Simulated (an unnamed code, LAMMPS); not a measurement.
# How settings change the result for liquid Al2O3 at 2363 K (130 atoms), part 3 of 3

One fixed geometry of liquid Al2O3 at 2363 K (130 atoms) is solved on a ladder of settings. A setting counts as converged where the r.m.s. difference of forces stays under 1 % of the r.m.s. force.

unnamed code; Kohn-Sham DFT, PBE, PAW (set soft_2), plane waves.

The cell: 52 Al and 78 O. The starting topology of bonds comes from the classical model. Sampling is at Γ alone, for a cell whose shortest periodic width is 11 Å.

So far. Step 7 (Functional PBE0): Forces differ from the reference by 169 meV/Å r.m.s., 6.6 % of their size; the pressure by -5.7 GPa and the gap by +2.2 eV. It took 8.5 min and 21 cycles; the reference's time can't be set against it, since the two runs asked for unlike analyses. Step 8 (A changed input): The fault in the input: tetrahedra on support functions (support_functions.accuracy = "low", scf.occupations.method = "tetrahedron" and scf.occupations.width removed).

### 10. The reference in detail

The comparisons rest on this run, so its electronic structure is set out here.

Neighbours are counted within 2.49 Å (O-Al).

Length of the force by element and coordination:

```
element  coordination  atoms  mean length of the force (eV/Å)  spread  least  most
     Al           all     52                             4.17    2.29   1.08  13.2
     Al             3      1                             4.91       0   4.91  4.91
     Al             4     30                             4.28    2.67   1.27  13.2
     Al             5     16                             4.13    1.85   1.08  7.51
     Al             6      5                             3.49   0.273   3.03  3.76
      O           all     78                             3.54    2.25  0.358  12.7
      O             2     13                             4.22    2.85  0.558  9.95
      O             3     53                             3.59    2.15  0.732  12.7
      O             4     12                             2.63    1.54  0.358  5.44
```

Löwdin charges by element and coordination (they lack the spilled electrons, 0.042 e an atom on average):

```
element  coordination  atoms  mean charge (e)  spread   least    most
     Al           all     52             1.34  0.0359    1.24    1.42
     Al             3      1             1.38       0    1.38    1.38
     Al             4     30             1.35  0.0329    1.27    1.42
     Al             5     16             1.33  0.0341    1.24    1.39
     Al             6      5             1.30  0.0214    1.27    1.32
      O           all     78           -0.822  0.0302  -0.917  -0.751
      O             2     13           -0.845  0.0344  -0.917  -0.792
      O             3     53           -0.824  0.0244  -0.880  -0.767
      O             4     12           -0.789  0.0185  -0.821  -0.751
```

Density of states as counts of states in windows of 1 eV (from the Fermi level), total and the larger projections:

```
from (eV)  to (eV)  total   O p  Al p  Al s   O s
      -18      -17   26.1   0.2   3.5   0.7  21.7
      -17      -16    4.1   0.0   0.5   0.1   3.4
      -16      -10    0.0   0.0   0.0   0.0   0.0
      -10       -9    2.2   1.7   0.2   0.3   0.0
       -9       -8   22.9  17.1   1.7   3.5   0.5
       -8       -7   45.7  34.5   4.4   5.5   1.1
       -7       -6   61.5  48.4   7.8   3.4   1.3
       -6       -5   74.7  62.2   8.7   1.9   1.3
       -5       -4   81.3  71.6   6.4   1.1   1.2
       -4       -3   78.3  72.0   3.7   0.7   0.8
       -3       -2   63.5  59.6   2.0   0.4   0.6
       -2       -1   34.2  32.3   1.0   0.2   0.3
       -1        0    3.7   3.5   0.1   0.0   0.0
        0        1    2.0   0.2   0.2   1.1   0.5
        1        2    2.1   0.5   0.6   0.6   0.3
        2        3   13.5   2.8   4.6   3.7   1.8
        3        4   18.8   3.5   7.8   4.5   2.1
        4        5   33.6   5.7  14.5   7.9   3.3
```

Between -22 and -18 eV lie 126 more states.

The levels nearest the highest filled one (over half full), pooled over k-points and spins:

```
level less the highest filled one (eV)  occupation
                                -0.536        2.00
                                -0.518        2.00
                                -0.438        2.00
                                -0.256        1.99
                                -0.202        1.99
                                     0        1.96
                                  1.44       0.084
                                  2.57           0
                                  2.90           0
                                  3.11           0
                                  3.24           0
                                  3.43           0
```

Valence density in the bc plane at fractional x = 0.446, with atoms of Al and O within 0.2 Å of it. It is the smooth field of the valence electrons, not physical close to the nuclei.

Ten steps, logarithmic in the rise over the least value, from '0' (0.0 e/Å³) to '9' (6.7 e/Å³), each cell a mean:
```
11111111112332235776421222345532
10012333222111223554321123578863
10012343322112333332221113589963
10012333222235665311111111357653
11112222211247997521111000123321
11222112222247997421111000001111
12222123554334664211111000001111
22222236887422221101111000001222
32221247998521000001111000001233
11221125786421000001111000001232
12333323443222332111122210012221
23466543211246775322345542123322
23567643111358997422468864223322
12355432111357986322468874222211
12233322222224553211246653222221
32112345542111111000123321124454
53112468874210000000012221236898
63112468974210001111123332246999
43111346654211112222223322124776
32211112332222112332223333222343
45431001134543212221124676532223
67642100246774212322135798631125
56532100247875224565334676532124
33321100135553235887422344333222
```
Columns run along b (11.4 Å), rows up along c (11.4 Å). Atoms in or near the plane, at fractional coordinates: Al at (0.61, 0.12), Al at (0.29, 0.47), Al at (0.60, 0.83), Al at (0.09, 0.30), Al at (0.79, 0.34), O at (0.45, 0.46), O at (0.46, 0.78), O at (0.28, 0.64), O at (0.94, 0.27), O at (0.89, 0.90).

ELF in the bc plane at fractional x = 0.446, with atoms of Al and O within 0.2 Å of it. It is the smooth field of the valence electrons, not physical close to the nuclei.

Ten even steps from '0' (0.01) to '9' (0.83), each cell a mean:
```
01111232113542259999621122468851
10013675310000135787521115898995
20014776421001432233222125996897
10002565311137997300012113789996
00011122100279779710001001356652
00110000221169879830110000011111
11110004776226997411121000001221
11110059989721342001233100013453
11110169759940000001232100013564
00111037999620010001110000001231
01566412576213565310123310011100
05999862010279998621589972024531
25899985000499679722899995135642
13788863000489889512798997123210
12576312442147886201478962012111
51011257985101331000023200026777
92000799998300000000012210069979
94002898899510012210135541169758
63112589996200124541123210037998
12431124421121124541011234213652
78863000137885101200016899840014
99985100489998201210039989940028
99985100489997216997326899730028
57652100158995149999722575323313
```
Columns run along b (11.4 Å), rows up along c (11.4 Å). Atoms in or near the plane, at fractional coordinates: Al at (0.61, 0.12), Al at (0.29, 0.47), Al at (0.60, 0.83), Al at (0.09, 0.30), Al at (0.79, 0.34), O at (0.45, 0.46), O at (0.46, 0.78), O at (0.28, 0.64), O at (0.94, 0.27), O at (0.89, 0.90).

Mean Löwdin charges: Al +1.34, O -0.82 e (they miss 0.87 % of the electrons, so they add up to more than the cell's charge). The largest share in the top eV of filled states is O p (96 % of the projected weight), and in the lowest eV of empty states Al s (53 % of the projected weight).

### 11. Distances and neighbours

These statistics describe the geometry on which the runs were made.

Density 2.93 g/cm³, 11.54 Å³ an atom.

Pair distribution functions g(r), in bins of 0.2 Å:

```
r (Å)  total   O-O  O-Al  Al-Al
 1.40   0.10  0.00  0.20   0.00
 1.60   1.13  0.00  2.35   0.00
 1.80   2.10  0.00  4.38   0.00
 2.00   0.76  0.00  1.58   0.00
 2.20   0.55  0.11  1.05   0.00
 2.40   0.42  0.60  0.39   0.07
 2.60   0.89  1.83  0.33   0.44
 2.80   1.34  2.79  0.23   1.40
 3.00   1.24  1.97  0.48   1.86
 3.20   1.27  1.27  0.85   2.58
 3.40   0.96  0.77  0.84   1.75
 3.60   0.98  0.76  1.12   1.07
 3.80   0.85  0.57  1.10   0.74
 4.00   0.85  0.50  1.19   0.65
 4.20   1.02  0.60  1.48   0.62
 4.40   1.03  0.80  1.33   0.64
 4.60   1.02  0.87  1.19   0.81
 4.80   1.00  1.14  0.97   0.77
 5.00   1.08  1.43  0.87   0.92
 5.20   0.97  1.30  0.69   1.04
 5.40   0.99  1.21  0.67   1.41
 5.60   1.06  1.14  0.91   1.28
```

Bonds by pair of elements; cutoffs follow the first minimum of g(r), held within bounds set by covalent radii, and pairs that aren't listed don't count as bonded:

```
pair A-B  cutoff (Å)  bonds  mean length (Å)  spread (Å)  shortest (Å)  B about A  A about B
    O-Al        2.49    233             1.90        0.22          1.47       2.99       4.48
```

How many atoms have how many bonded neighbours:

```
element  mean   2   3   4   5  6
     Al  4.48   0   1  30  16  5
      O  2.99  13  53  12   0  0
```

Oxygen atoms by the number of network formers (Si, P, Ge, B, Al, As, Ga) bound to them:

```
network formers bound to O  O atoms  per cent
                         0        0         0
                         1        0         0
                         2       13      16.7
                         3       53      67.9
                         4       12      15.4
```

Network units: each former by its oxygen neighbours and how many of them bridge to another former:

```
former  O neighbours  bridging O  atoms
    Al             3           3      1
    Al             4           4     30
    Al             5           5     16
    Al             6           6      5
```

Rings of the network by King's shortest-path rule, up to 12 atoms, one path for each pair of neighbours; H, halogens, alkali and alkaline-earth atoms are left out, and the last column divides by all other atoms, bonded or not:

```
ring size (atoms)  rings  per network atom
                4     40             0.308
                6     83             0.638
                8    108             0.831
               10     35             0.269
               12      4             0.031
```

First main peaks of g(r), for some of the pairs, lie near 2.9 Å (O-O), 1.7 Å (O-Al) and 3.2 Å (Al-Al). With the cutoffs above, 58 % of Al atoms have 4 and 68 % of O atoms have 3 bonded neighbours. 17 % of the oxygens bridge two formers (Al) and 0 % are non-bridging; 68 % join three; 15 % join four. The commonest Al unit has 4 oxygens, 4 of them shared with other formers (30 of 52 atoms). Rings of 8 atoms are the most common (40 % of those counted); sizes run from 4 to 12, where the search stops.

A closer look about O74, which has 4 bonded neighbours where the commonest count for O is 3: 8 atoms, nearest first, numbered in the order of the input, with positions taken from that point.

```
atom      x      y      z  distance (Å)  bonds  Löwdin charge (e)     Fx     Fy  Fz (eV/Å)
 O74   0.00   0.00   0.00          0.00      4              -0.75  -0.79  -0.80       2.46
 Al3   1.43   0.95  -0.54          1.80      4               1.31  -0.19  -2.34      -0.67
Al27  -0.16  -1.89  -0.55          1.97      4               1.30  -1.44  -0.30      10.16
Al17  -1.41   0.84  -1.44          2.19      5               1.35  -0.48   0.86       2.64
Al51   0.43  -0.45   2.17          2.26      5               1.34  -0.63  -4.31      -1.47
 O60  -0.50  -1.53  -1.94          2.52      2              -0.89  -2.44   2.33      -9.36
O114   2.23  -0.83  -0.91          2.55      3              -0.77   0.08   2.61       0.67
 O56   0.69   1.87  -1.79          2.67      4              -0.80  -0.18   0.70      -0.80
```

The column of bonds counts only the pairs O-Al within 2.49 Å; other neighbours, such as metal atoms beside each other in a compound, aren't counted, and periodic images can show an atom twice.

### 12. Outcome

| Item | Value |
| --- | --- |
| free energy per atom | -556.3847 eV/atom |
| pressure | 4.982 GPa |
| r.m.s. force component | 2.558 eV/Å |
| gap (highest filled to lowest empty level) | 1.442 eV |
| wall time of the 5 DFT runs | 13 min |

What this shows: No finished run tests a higher cutoff or a denser k-mesh on its own, so convergence there is open, and in a cell without a clear gap sampling can be the largest error. Of the numerical variants, support functions medium (0.042 %) stays within 1 % of the reference; cutoff 200 eV (20 %) lies over 1 %. The change to functional PBE0 moves the forces by 169 meV/Å r.m.s. (6.6 %). Left aside here: spin polarised (0.013 meV/Å). At 130 atoms the run with support functions medium takes roughly 5.9 times the time of plane waves (whose run also made extra analyses, so the like-for-like ratio is larger), in 14 SCF cycles against 10. In energy the support functions at preset levels lie below plane waves at 420 eV. Their grid holds more waves than that cutoff, so part of the difference is likely the reference's own basis error. The gap changes by +2.19 eV with PBE0.

The highest filled and lowest empty levels lie 1.44 eV apart (at Γ alone), but 1 level is partly filled, by over 2 %, under the smearing. With the cutoffs above, 58 % of Al atoms have 4 and 68 % of O atoms have 3 bonded neighbours. 17 % of the oxygens bridge two formers (Al) and 0 % are non-bridging; 68 % join three; 15 % join four.

What to keep in mind: In the spin-polarised runs the search for a state of lower energy was switched off. The force components of 2.6 eV/Å r.m.s. hold both thermal displacement and the mismatch between the potential that made the cell and DFT. The stress is far from hydrostatic: its diagonal is 1.4, 7.1, 6.4 GPa, compression counted positive. The pressure of 5.0 GPa is that of one thermal frame, in which the classical model's bond lengths enter as well as the volume, without the kinetic term.

Wall times in the study that this comes from, which may hold more runs than are used here (Al2O3, 130 atoms), on shared hosts:

| program | run | level | k-mesh | cutoff | hardware | wall time |
| --- | --- | --- | --- | --- | --- | --- |
| unnamed code | SCF and DOS | PBE | 1×1×1 | 420 eV | 4 threads of Arm Neoverse V2 | 32 s |
| unnamed code | SCF and DOS | PBE, medium-accuracy support functions | 1×1×1 | 464 eV | 4 threads of Arm Neoverse V2 | 3.1 min |
| unnamed code | SCF and DOS (altered settings) | PBE | 1×1×1 | 200 eV | 4 threads of Arm Neoverse V2 | 13 s |
| unnamed code | SCF and DOS | PBE, spin-polarised | 1×1×1 | 420 eV | 4 threads of Arm Neoverse V2 | 41 s |
| unnamed code | SCF and DOS | PBE0 | 1×1×1 | 420 eV | 4 threads of Arm Neoverse V2 | 8.5 min |

[Logs are printed without paths, hosts, clocks, repeated set-up lines and the standing remarks that a program may print on its own settings, such as how far it seeks lower states.]

[Hosts, paths, dates, database ids (printed as entryN), source tags and the programs' standing remarks are cut or masked in the printed files.]
